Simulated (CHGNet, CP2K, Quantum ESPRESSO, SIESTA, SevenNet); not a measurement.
# Counterpoise by hand: h-BN on Ag(111) (40 atoms), CP2K double zeta, PBE+D3(BJ)

The cell holds 40 atoms (24 Ag, 8 B and 8 N). Recipe: 1 layer(s) of h-BN at its own lattice constant on a slab of Ag(111) strained in the plane by up to 1.2 % to a common cell of 44 Å^2; gaps of 3.25 Å as starting values, 15 Å of vacuum, lowest layers held; not relaxed, displaced by a Gaussian of 0.01 Å. Lattice constants are starting values near those of PBE.

Calculated with CP2K 2026.2: PBE+D3(BJ); DZVP-MOLOPT-SR, GTH-PBE potentials, 600 Ry; k-points 2×1×1. All runs use one cell and frozen positions; the face is 43.72 Å².

```
                                              run  free energy (eV)
                                       whole cell        -26996.579
                                 lower part alone        -24191.600
                                 upper part alone         -2803.732
lower part, with the upper part's basis functions        -24191.631
upper part, with the lower part's basis functions         -2803.782
```

**Question.** Find the interaction energy per area with and without counterpoise, and the basis set superposition error of each part.

Worked:

Uncorrected: -26996.579 − (-24191.600) − (-2803.732) = -1.247 eV, or -28.5 meV/Å².

The added functions change the lower part by -24191.631 − (-24191.600) = -0.031 eV and the upper part by -2803.782 − (-2803.732) = -0.050 eV, both downwards, as a larger basis should.

Counterpoise: -26996.579 − (-24191.631) − (-2803.782) = -1.166 eV, or -26.7 meV/Å².

A plane-wave run of the same three cells (Quantum ESPRESSO, PBE+D3(BJ); plane waves, SSSP efficiency, 60/480 Ry; k-points 2×1×1), whose basis doesn't follow the atoms, gives -1.218 eV, or -27.9 meV/Å². The uncorrected value lies 0.7 meV/Å² from it and the corrected one 1.2, on the other side.

Limits: the two programs also differ in potentials, and the geometry isn't a DFT minimum.

Wall times in the study that this comes from, which may hold more runs than are used here, on shared hosts:

| program | run | level | formula | atoms | k-mesh | basis | hardware | runs | wall time |
| --- | --- | --- | --- | --- | --- | --- | --- | --- | --- |
| Quantum ESPRESSO's pw.x | SCF | PBE+D3(BJ) | Ag3BN; Ag; BN | 16 to 40 | 2×1×1 | – | 4 MPI ranks of Arm Neoverse V2 | 3 | 2.7 to 18 min each |

[Logs are printed without paths, hosts, clocks, repeated set-up lines and the standing remarks that a program may print on its own settings, such as how far it seeks lower states.]

[Hosts, paths, dates, database ids (printed as entryN), source tags and the programs' standing remarks are cut or masked in the printed files.]

[This study's Quantum ESPRESSO runs used version 7.5.]
